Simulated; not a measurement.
# The 1T-ZrSe2 bilayer (AA) between two gates, part 2 of 3

Aim: screening and gap of the neutral 1T-ZrSe2 bilayer (AA) between oppositely charged gates.

Plane-wave DFT, PBE-D3(BJ), built-in PAW.

So far. Step 2 (Relaxation): The lattice constant a goes from 3.800 to 3.745 Å.

### Step 3. Gated layer, displacement field 0, start network

The slab is cut off from its images along the normal. Two sheets of opposite charge stand for the gates, so the stack stays neutral in a displacement field; barriers ahead of the sheets keep electrons from leaking to them. The uncharged case sets the zero.

The cell differs from the one that the last finished run ended in (c 51.027 → 49.249 Å).

Contents of input.yaml:

```yaml
crystal:
  lattice:
    - [3.7449177902, 0.0, 0.0]
    - [-1.8724588951, 3.2431939414, 0.0]
    - [0.0, 0.0, 49.2492035731]
  atoms:
    - { symbol: Se, position: [0.6666666667, 0.3333333333, 0.4060979376] }
    - { symbol: Zr, position: [0.0, 0.0, 0.4385575567] }
    - { symbol: Se, position: [0.3333333333, 0.6666666667, 0.4709377224] }
    - { symbol: Se, position: [0.6666666667, 0.3333333333, 0.5290622776] }
    - { symbol: Zr, position: [0.0, 0.0, 0.5614424433] }
    - { symbol: Se, position: [0.3333333333, 0.6666666667, 0.5939020624] }
  periodic: [true, true, false]
  symmetry: { detect: true }
kpoints:
  mp_grid: { grid: [24, 24, 1] }
  band_path:
    path: [[0, 0, 0], [0.5, 0, 0], [0.33333333, 0.33333333, 0], [0, 0, 0]]
    npoints: 16
hamiltonian:
  xc: pbe
  dispersion: d3bj
scf:
  occupations: { method: fermi_dirac, width: 0.02585 }
  convergence: { dr2_threshold: 1.0e-10 }
output:
  forces: true
  eigenvalues: true
  dos: { projected: true, e_range: [-3, 3], de: 0.01 }
  write_potential: true
  write_density: true
  volumetric_format: npy
  elf: true
external_charges:
  - { charge: 0, barrier: 10, axis: 3, height: 32.749, sigma: 0.25 }
  - { charge: 0, barrier: 10, axis: 3, height: 16.5, sigma: 0.25 }
```

On the command line:

```console
dft run input.yaml --threads 4 --pin off --max-ram 8192MiB --backend cpu --events-out ev --progress --plain --runs-dir out
```

Numbers of over 12 decimals in the logs are rounded to 6 here.

What it wrote:

```text
[...]
Crystal: 6 atoms, lattice volume = 598.156 Å³
Basis set: ecut = 420 eV, 11709 PW (Γ), exchange–correlation on 54×54×720 points (8 copies of the dense FFT grid, shifted against one another)
Bands: 53, of which v1, the nominal top of the filled ones, is band 44 counted from 1 (43 counted from 0)
Symmetry: 6 space group operations
k-points: 61 of 576 (time reversal used)
[...]
SCF iter   1: F=—  HF=-30254.080747 eV  |F-HF|=—  |Δ(HF+E_count)|=         —  Δρ=7.84e-4  dr2=2.77e-2  ethr=1.77e-3  ⟨swp⟩=14.0  Hψ=17717  notcnv=0  defer=10
[...]
SCF iter  13: F=-30254.070024 eV  HF=-30254.070024 eV  |F-HF|=8.37e-11  |Δ(HF+E_count)|=  9.09e-11  Δρ=1.81e-8  dr2=5.06e-12  ethr=1.00e-12  ⟨swp⟩=7.4  Hψ=16782  notcnv=0
SCF 1 converged in 13 iterations: F = -30254.070024 eV  dr2 = 5.06e-12
[...]
NSCF: frozen V_eff on 49 k-points
WARN: The output density's exchange-correlation potential varies sharply where the density is thin. Do not read a vacuum level from v_tot or v_xc, or from such a field of the output density. On a cell that repeats whose density bears no net charge and no dipole along the vacuum's axis use v_es (v_loc + v_h of the components); under efield.dipole_correction with no amplitude use v_es + v_field, which holds any externa [...]
SCF converged after 13 iterations
Free energy (F): -30254.070024 eV
[...]
Internal energy: -30254.069994 eV  (E = F + TS)
E sigma→0 (E₀):  -30254.070009 eV
Entropy (-TS):   -0.000029 eV (-0.005 meV/atom)
Fermi energy:    -5.346160 eV
[...]
--- Forces (eV/Å), atoms and charges each counted from 1 ---
  atom   1  Se     0.00000000     0.00000000     0.00700414
  atom   2  Zr     0.00000000    -0.00000000    -0.00044876
  atom   3  Se     0.00000000    -0.00000000    -0.00122055
  atom   4  Se     0.00000000     0.00000000     0.00121967
  atom   5  Zr     0.00000000     0.00000000     0.00044857
  atom   6  Se     0.00000000    -0.00000000    -0.00700659
  external charge   1     0.00000000     0.00000000     0.00621055
  external charge   2     0.00000000     0.00000000    -0.00620676
  max |Σ_I F_I| component, the external charges' with the atoms': 2.71e-7 eV/Å
--- Band table (eV; the first three rows and the last of 61) ---
  k-point 0: bands = [... 40 lower, -5.5928, -5.5928, -5.4639, -5.4639, -4.4047, -4.4047, -4.3853, -4.3853, ... 5 higher]
  k-point 1: bands = [... 40 lower, -5.7619, -5.6738, -5.6436, -5.5412, -4.3663, -4.3418, -4.3225, -4.2970, ... 5 higher]
  k-point 2: bands = [... 40 lower, -6.0629, -5.9452, -5.8604, -5.7211, -4.3402, -4.3242, -4.1208, -4.0980, ... 5 higher]
  k-point 60: bands = [... 40 lower, -7.7954, -7.6229, -7.6229, -7.3931, -3.5913, -3.5620, -3.2389, -3.2389, ... 5 higher]
```

Run time: 69 s. Hardware: 4 threads of Intel Xeon Platinum 8488C (Sapphire Rapids), shared host; peak memory 2.2 GiB; 4.5 min of CPU time.

The column dr2 measures how far the density is from self-consistency, as an energy; F and HF (Harris–Foulkes) agree once it is small.

Numbers from this step:

- gap along the path: 0.2668 eV
- smallest direct gap along the path: 1.059 eV
- gap, the smaller of path and mesh: 0.2668 eV
- potential beyond the upper barrier and gate, less the barrier, from the Fermi level: 5.346 eV

Running mean over a fixed 2.6 Å (it still follows the layers) of the planar mean; beyond a gate it holds the 10 eV model barrier. Table of electron's electrostatic potential energy less the Fermi level by z:

| z (Å) | electron's electrostatic potential energy less the Fermi level (eV) |
| --- | --- |
| 4 | 15.3 |
| 5 | 15.3 |
| 6 | 15.3 |
| 7 | 15.3 |
| 8 | 15.3 |
| 9 | 15.3 |
| 10 | 15.3 |
| 11 | 15.3 |
| 12 | 15.3 |
| 13 | 15.3 |
| 14 | 15.3 |
| 15 | 15.2 |
| 16 | 12.3 |
| 17 | 8.39 |
| 18 | 4.80 |
| 19 | 1.81 |
| 20 | -2.57 |
| 21 | -7.31 |
| 22 | -7.59 |
| 23 | -3.91 |
| 24 | 0.479 |
| 25 | 0.830 |
| 26 | -2.37 |
| 27 | -7.26 |
| 28 | -7.61 |
| 29 | -4.16 |
| 30 | 0.909 |
| 31 | 4.12 |
| 32 | 7.41 |
| 33 | 11.3 |
| 34 | 14.9 |
| 35 | 15.3 |
| 36 | 15.3 |
| 37 | 15.3 |
| 38 | 15.3 |
| 39 | 15.3 |
| 40 | 15.3 |
| 41 | 15.3 |
| 42 | 15.3 |
| 43 | 15.3 |
| 44 | 15.3 |
| 45 | 15.3 |

The density of states has structure finer than the step of the table below, so its rows give means over 0.1 eV, whole bins alone (the curve runs from -3 to 2.14 eV). Peaks (eV: height): -2.82: 11.0, -2.76: 19.7, -2.68: 20.4, -2.59: 28.2, -2.34: 7.88, -1.20: 8.68, 1.08: 8.50.

Density of states against energy, zero at the Fermi level of the run, which the smearing sets inside the gap; means over each step:

| energy (eV) | density of states (states/eV a cell) |
| --- | --- |
| -2.9 | 4.41 |
| -2.8 | 8.96 |
| -2.7 | 15.9 |
| -2.6 | 19.5 |
| -2.5 | 11.5 |
| -2.4 | 4.40 |
| -2.3 | 6.33 |
| -2.2 | 3.46 |
| -2.1 | 4.20 |
| -2.0 | 5.42 |
| -1.9 | 5.52 |
| -1.8 | 5.43 |
| -1.7 | 4.90 |
| -1.6 | 5.21 |
| -1.5 | 6.66 |
| -1.4 | 7.32 |
| -1.3 | 5.35 |
| -1.2 | 7.14 |
| -1.1 | 4.08 |
| -1.0 | 2.44 |
| -0.9 | 2.12 |
| -0.8 | 2.11 |
| -0.7 | 2.23 |
| -0.6 | 2.67 |
| -0.5 | 0.860 |
| -0.4 | 0.615 |
| -0.3 | 0.491 |
| -0.2 | 0.222 |
| -0.1 | 0.0255 |
| 0.0 | 0 |
| 0.1 | 0.0183 |
| 0.2 | 0.805 |
| 0.3 | 1.64 |
| 0.4 | 2.24 |
| 0.5 | 2.39 |
| 0.6 | 2.62 |
| 0.7 | 2.84 |
| 0.8 | 3.14 |
| 0.9 | 3.61 |
| 1.0 | 5.63 |
| 1.1 | 5.65 |
| 1.2 | 3.43 |
| 1.3 | 2.91 |
| 1.4 | 2.82 |
| 1.5 | 3.20 |
| 1.6 | 3.76 |
| 1.7 | 3.86 |
| 1.8 | 3.50 |
| 1.9 | 3.95 |
| 2.0 | 4.36 |

Projected DOS per atom over height of the atomic layer and energy from the Fermi level. Layers: Se Zr Se Se Zr Se from below.

Ten even steps from '_' (0.00 states/eV) to '@' (2.96 states/eV), each cell a mean:
```
__++____++__
__==____==__
__==____==__
__--____--__
__##____##__
__==____==__
__--____--__
__::____::__
____________
____________
____________
..__....__..
..__....__..
::__::::__::
==..====..==
++..====..++
--..----..--
==..----..==
::..::::..::
==--====--==
@@@@@@@@@@@@
------------
```
Columns: height of the atomic layer (Å) from 20 to 29.2 (not evenly spaced); rows upwards: energy from the Fermi level (eV) from -2.98 to 2.12.

Electronic bands along the path, in eV, zero at the Fermi level of the run, which the smearing sets inside the gap:

| point | band 41 | band 42 | band 43 | band 44 | band 45 | band 46 | band 47 | band 48 |
| --- | --- | --- | --- | --- | --- | --- | --- | --- |
| Γ | -0.25 | -0.25 | -0.12 | -0.12 | 0.94 | 0.94 | 0.96 | 0.96 |
| halfway | -1.28 | -1.23 | -1.07 | -0.83 | 0.60 | 0.66 | 2.04 | 2.11 |
| M | -2.09 | -1.40 | -1.35 | -1.12 | 0.15 | 0.27 | 2.52 | 2.53 |
| halfway | -2.45 | -2.17 | -1.92 | -1.65 | 0.93 | 1.13 | 2.44 | 2.47 |
| K | -2.45 | -2.28 | -2.28 | -2.05 | 1.75 | 1.78 | 2.11 | 2.11 |
| halfway | -1.95 | -1.95 | -1.16 | -0.99 | 1.14 | 1.25 | 1.54 | 1.73 |
| Γ | -0.25 | -0.25 | -0.12 | -0.12 | 0.94 | 0.94 | 0.96 | 0.96 |

ELF in the ca plane at fractional y = 0.000, with atoms of Zr within 0.2 Å of it. It is the smooth field of the valence electrons, not physical close to the nuclei.

Values, 6 rows by 16 columns, each cell a mean:
```
0.00 0.00 0.00 0.00 0.00 0.01 0.08 0.14 0.62 0.60 0.13 0.05 0.05 0.14 0.60 0.62
0.00 0.00 0.00 0.00 0.00 0.07 0.39 0.53 0.29 0.29 0.54 0.24 0.23 0.54 0.29 0.29
0.00 0.00 0.00 0.00 0.01 0.19 0.64 0.73 0.39 0.43 0.73 0.39 0.39 0.73 0.43 0.39
0.00 0.00 0.00 0.00 0.01 0.16 0.60 0.71 0.32 0.35 0.71 0.36 0.36 0.71 0.35 0.32
0.00 0.00 0.00 0.00 0.00 0.04 0.26 0.39 0.41 0.39 0.40 0.16 0.16 0.40 0.39 0.41
0.00 0.00 0.00 0.00 0.00 0.00 0.05 0.10 0.58 0.58 0.09 0.03 0.03 0.09 0.58 0.58
```
Columns run along c (16.0 Å, from fractional 0.26 to 0.58 of the cell), rows up along a (3.7 Å). Atoms in or near the plane, at fractional coordinates: Zr at (0.44, 0.00), Zr at (0.56, 0.00).

Valence density in the ca plane at fractional y = 0.000, with atoms of Zr within 0.2 Å of it. It is the smooth field of the valence electrons, not physical close to the nuclei.

Ten steps, logarithmic in the rise over the least value, from '0' (0.0 e/Å³) to '9' (3.9 e/Å³), each cell a mean:
```
00000000000000000012247999853211001123589997
00000000000000000122336888643221111223468886
00000000000000000123444555444332112334445554
00000000000000001234444333444432222344443334
00000000000000001244544333445543223455443334
00000000000000001234544333445443223445443334
00000000000000001234444444444432112344444444
00000000000000000123345677543321111233457765
00000000000000000112247999743211001123479997
00000000000000000011248999852211001122589998
```
Columns run along c (16.0 Å, from fractional 0.26 to 0.58 of the cell), rows up along a (3.7 Å). Atoms in or near the plane, at fractional coordinates: Zr at (0.44, 0.00), Zr at (0.56, 0.00).

Electrostatic potential energy in the ca plane at fractional y = 0.000, with atoms of Zr within 0.2 Å of it. With pseudopotentials it is smooth inside the atoms' cores, unlike the true potential.

Ten even steps from '0' (-69 eV) to '9' (10 eV), each cell a mean:
```
99999999999888888888874000267888888887620004
99999999999888888888876323578888888888753236
99999999999888888888877666778888888888776667
99999999999888888888778777787788888877877778
99999999999888888887778888877788888877788888
99999999999888888887778888887788888877788888
99999999999888888888887777778888888888777777
99999999999888888888876545678888888888765456
99999999999888888888875101467888888887641015
99999999999888888888863000267888888887620003
```
Columns run along c (16.0 Å, from fractional 0.26 to 0.58 of the cell; values clipped at the 3rd and 97th percentile), rows up along a (3.7 Å). Atoms in or near the plane, at fractional coordinates: Zr at (0.44, 0.00), Zr at (0.56, 0.00).

The gap, the smaller of path and mesh, is 0.267 eV.

### Step 4. Gated layer, displacement field 0.905 V/nm

Edit input.yaml of step 3 so:

```diff
@@ -28,3 +28,2 @@
   eigenvalues: true
-  dos: { projected: true, e_range: [-3, 3], de: 0.01 }
   write_potential: true
@@ -32,5 +31,6 @@
   volumetric_format: npy
-  elf: true
 external_charges:
   - { charge: 0, barrier: 10, axis: 3, height: 32.749, sigma: 0.25 }
+  - { charge: -0.006073, axis: 3, height: 34.249, sigma: 0.5 }
   - { charge: 0, barrier: 10, axis: 3, height: 16.5, sigma: 0.25 }
+  - { charge: 0.006073, axis: 3, height: 15.0, sigma: 0.5 }
```

What it wrote:

```text
[...]
Crystal: 6 atoms, lattice volume = 598.156 Å³
Basis set: ecut = 420 eV, 11709 PW (Γ), exchange–correlation on 54×54×720 points (8 copies of the dense FFT grid, shifted against one another)
Bands: 53, of which v1, the nominal top of the filled ones, is band 44 counted from 1 (43 counted from 0)
Symmetry: 6 space group operations
k-points: 61 of 576 (time reversal used)
[...]
SCF iter   1: F=—  HF=-30254.994428 eV  |F-HF|=—  |Δ(HF+E_count)|=         —  Δρ=1.92e-2  dr2=3.28e0  ethr=3.10e-3  ⟨swp⟩=13.2  Hψ=17194  notcnv=0  defer=1
[...]
SCF iter  16: F=-30254.067805 eV  HF=-30254.067805 eV  |F-HF|=5.82e-11  |Δ(HF+E_count)|=  1.82e-10  Δρ=4.76e-8  dr2=7.56e-11  ethr=1.00e-12  ⟨swp⟩=22.9  Hψ=24319  notcnv=0
SCF 1 converged in 16 iterations: F = -30254.067805 eV  dr2 = 7.56e-11
[...]
SCF converged after 16 iterations
Free energy (F): -30254.067805 eV
[...]
Internal energy: -30254.067768 eV  (E = F + TS)
E sigma→0 (E₀):  -30254.067787 eV
Entropy (-TS):   -0.000037 eV (-0.006 meV/atom)
Fermi energy:    -5.346651 eV
[...]
--- Forces (eV/Å), atoms and charges each counted from 1 ---
  atom   1  Se     0.00000000     0.00000000    -0.00712156
  atom   2  Zr     0.00000000    -0.00000000     0.02478379
  atom   3  Se    -0.00000000    -0.00000000    -0.01205330
  atom   4  Se     0.00000000     0.00000000    -0.01007206
  atom   5  Zr     0.00000000     0.00000000     0.02577779
  atom   6  Se     0.00000000    -0.00000000    -0.02061568
  external charge   1     0.00000000     0.00000000     0.00587089
  external charge   2     0.00000000     0.00000000    -0.00027487
  external charge   3     0.00000000     0.00000000    -0.00656854
  external charge   4     0.00000000     0.00000000     0.00027459
  max |Σ_I F_I| component, the external charges' with the atoms': 1.05e-6 eV/Å
--- Band table (eV; the first three rows and the last of 61) ---
  k-point 0: bands = [... 40 lower, -5.6007, -5.6007, -5.4568, -5.4568, -4.4279, -4.4279, -4.3628, -4.3628, ... 5 higher]
  k-point 1: bands = [... 40 lower, -5.7700, -5.6814, -5.6362, -5.5343, -4.3879, -4.3437, -4.3210, -4.2765, ... 5 higher]
  k-point 2: bands = [... 40 lower, -6.0604, -5.9433, -5.8677, -5.7146, -4.3647, -4.3005, -4.1430, -4.0766, ... 5 higher]
  k-point 60: bands = [... 40 lower, -7.7876, -7.6272, -7.6091, -7.3910, -3.6114, -3.5426, -3.2473, -3.2379, ... 5 higher]
```

Run time: 73 s. Hardware: 4 threads; peak memory 1.9 GiB; 4.8 min of CPU time.

This step gave:

| Item | Value |
| --- | --- |
| gap along the path | 0.2518 eV |
| smallest direct gap along the path | 1.029 eV |
| gap, the smaller of path and mesh | 0.2518 eV |
| potential beyond the upper barrier and gate, less the barrier, from the Fermi level | 5.737 eV |

Electronic bands along the path, in eV, zero at the Fermi level of the run, which the smearing sets inside the gap:

| point | band 41 | band 42 | band 43 | band 44 | band 45 | band 46 | band 47 | band 48 |
| --- | --- | --- | --- | --- | --- | --- | --- | --- |
| Γ | -0.25 | -0.25 | -0.11 | -0.11 | 0.92 | 0.92 | 0.98 | 0.98 |
| halfway | -1.28 | -1.24 | -1.06 | -0.83 | 0.58 | 0.67 | 2.03 | 2.12 |
| M | -2.09 | -1.40 | -1.36 | -1.12 | 0.14 | 0.28 | 2.49 | 2.56 |
| halfway | -2.46 | -2.16 | -1.92 | -1.65 | 0.93 | 1.14 | 2.42 | 2.48 |
| K | -2.44 | -2.28 | -2.26 | -2.04 | 1.74 | 1.80 | 2.10 | 2.11 |
| halfway | -1.97 | -1.92 | -1.17 | -0.99 | 1.13 | 1.26 | 1.53 | 1.73 |
| Γ | -0.25 | -0.25 | -0.11 | -0.11 | 0.92 | 0.92 | 0.98 | 0.98 |

The gap, the smaller of path and mesh, is 0.252 eV.

### Step 5. Gated layer, displacement field 1.81 V/nm

Edit input.yaml of step 4 so:

```diff
@@ -33,4 +33,4 @@
   - { charge: 0, barrier: 10, axis: 3, height: 32.749, sigma: 0.25 }
-  - { charge: -0.006073, axis: 3, height: 34.249, sigma: 0.5 }
+  - { charge: -0.012145, axis: 3, height: 34.249, sigma: 0.5 }
   - { charge: 0, barrier: 10, axis: 3, height: 16.5, sigma: 0.25 }
-  - { charge: 0.006073, axis: 3, height: 15.0, sigma: 0.5 }
+  - { charge: 0.012145, axis: 3, height: 15.0, sigma: 0.5 }
```

What it wrote:

```text
[...]
Crystal: 6 atoms, lattice volume = 598.156 Å³
Basis set: ecut = 420 eV, 11709 PW (Γ), exchange–correlation on 54×54×720 points (8 copies of the dense FFT grid, shifted against one another)
Bands: 53, of which v1, the nominal top of the filled ones, is band 44 counted from 1 (43 counted from 0)
Symmetry: 6 space group operations
k-points: 61 of 576 (time reversal used)
[...]
--- Band table (eV; the first three rows and the last of 61) ---
  k-point 0: bands = [... 40 lower, -5.6205, -5.6205, -5.4395, -5.4395, -4.4589, -4.4589, -4.3339, -4.3339, ... 5 higher]
  k-point 1: bands = [... 40 lower, -5.7898, -5.7009, -5.6184, -5.5174, -4.4186, -4.3744, -4.2925, -4.2481, ... 5 higher]
  k-point 2: bands = [... 40 lower, -6.0540, -5.9378, -5.8864, -5.6983, -4.3960, -4.2715, -4.1739, -4.0479, ... 5 higher]
  k-point 60: bands = [... 40 lower, -7.7897, -7.6239, -7.5869, -7.3850, -3.6416, -3.5146, -3.2620, -3.2445, ... 5 higher]
[key lines of the parts left out:]
SCF converged after 15 iterations
Free energy (F): -30254.061154 eV
Fermi energy:    -5.348026 eV
```

The job ended after 74 s (4 threads; peak memory 1.9 GiB; 4.8 min of CPU time).

The electronic bands at the labelled points (eV, zero at the Fermi level of the run, which the smearing sets inside the gap):

| point | band 41 | band 42 | band 43 | band 44 | band 45 | band 46 | band 47 | band 48 |
| --- | --- | --- | --- | --- | --- | --- | --- | --- |
| Γ | -0.27 | -0.27 | -0.09 | -0.09 | 0.89 | 0.89 | 1.01 | 1.01 |
| halfway | -1.29 | -1.25 | -1.04 | -0.82 | 0.56 | 0.70 | 2.01 | 2.13 |
| M | -2.10 | -1.40 | -1.37 | -1.11 | 0.12 | 0.30 | 2.46 | 2.59 |
| halfway | -2.46 | -2.15 | -1.93 | -1.64 | 0.92 | 1.15 | 2.39 | 2.50 |
| K | -2.44 | -2.28 | -2.24 | -2.04 | 1.71 | 1.83 | 2.09 | 2.10 |
| halfway | -2.00 | -1.89 | -1.18 | -0.97 | 1.11 | 1.28 | 1.52 | 1.75 |
| Γ | -0.27 | -0.27 | -0.09 | -0.09 | 0.89 | 0.89 | 1.01 | 1.01 |

The gap, the smaller of path and mesh, is 0.215 eV.

### Step 6. Gated layer, displacement field 2.71 V/nm

Edit input.yaml of step 5 so:

```diff
@@ -33,4 +33,4 @@
   - { charge: 0, barrier: 10, axis: 3, height: 32.749, sigma: 0.25 }
-  - { charge: -0.012145, axis: 3, height: 34.249, sigma: 0.5 }
+  - { charge: -0.018218, axis: 3, height: 34.249, sigma: 0.5 }
   - { charge: 0, barrier: 10, axis: 3, height: 16.5, sigma: 0.25 }
-  - { charge: 0.012145, axis: 3, height: 15.0, sigma: 0.5 }
+  - { charge: 0.018218, axis: 3, height: 15.0, sigma: 0.5 }
```

What it wrote:

```text
[...]
Crystal: 6 atoms, lattice volume = 598.156 Å³
Basis set: ecut = 420 eV, 11709 PW (Γ), exchange–correlation on 54×54×720 points (8 copies of the dense FFT grid, shifted against one another)
Bands: 53, of which v1, the nominal top of the filled ones, is band 44 counted from 1 (43 counted from 0)
Symmetry: 6 space group operations
k-points: 61 of 576 (time reversal used)
[...]
--- Band table (eV; the first three rows and the last of 61) ---
  k-point 0: bands = [... 40 lower, -5.6461, -5.6461, -5.4182, -5.4182, -4.4901, -4.4901, -4.3064, -4.3064, ... 5 higher]
  k-point 1: bands = [... 40 lower, -5.8149, -5.7261, -5.5967, -5.4964, -4.4497, -4.4054, -4.2652, -4.2207, ... 5 higher]
  k-point 2: bands = [... 40 lower, -6.0454, -5.9293, -5.9111, -5.6778, -4.4273, -4.2440, -4.2052, -4.0204, ... 5 higher]
  k-point 60: bands = [... 40 lower, -7.7984, -7.6164, -7.5600, -7.3760, -3.6726, -3.4874, -3.2811, -3.2577, ... 5 higher]
[key lines of the parts left out:]
SCF converged after 16 iterations
Free energy (F): -30254.050077 eV
Fermi energy:    -5.350311 eV
```

It took 73 s on 4 threads; peak memory 1.9 GiB.

Electronic bands along the path, in eV, zero at the Fermi level of the run, which the smearing sets inside the gap:

| point | band 41 | band 42 | band 43 | band 44 | band 45 | band 46 | band 47 | band 48 |
| --- | --- | --- | --- | --- | --- | --- | --- | --- |
| Γ | -0.30 | -0.30 | -0.07 | -0.07 | 0.86 | 0.86 | 1.04 | 1.04 |
| halfway | -1.30 | -1.27 | -1.02 | -0.81 | 0.53 | 0.72 | 1.98 | 2.12 |
| M | -2.10 | -1.39 | -1.39 | -1.09 | 0.10 | 0.32 | 2.43 | 2.62 |
| halfway | -2.47 | -2.14 | -1.94 | -1.63 | 0.90 | 1.17 | 2.36 | 2.51 |
| K | -2.45 | -2.27 | -2.21 | -2.03 | 1.68 | 1.86 | 2.07 | 2.09 |
| halfway | -2.02 | -1.86 | -1.20 | -0.95 | 1.09 | 1.29 | 1.51 | 1.76 |
| Γ | -0.30 | -0.30 | -0.07 | -0.07 | 0.86 | 0.86 | 1.04 | 1.04 |

The gap, the smaller of path and mesh, is 0.168 eV.

[end of part 2 of 3]

[Logs are printed without paths, hosts, clocks, repeated set-up lines and the standing remarks that a program may print on its own settings, such as how far it seeks lower states.]

[Hosts, paths, dates, database ids (printed as entryN), source tags and the programs' standing remarks are cut or masked in the printed files.]

[Maps of the electrostatic potential energy from the program leave out the sawtooth potential of an applied field or a dipole correction, so their vacuum need not be flat; planar profiles and work functions include it.]
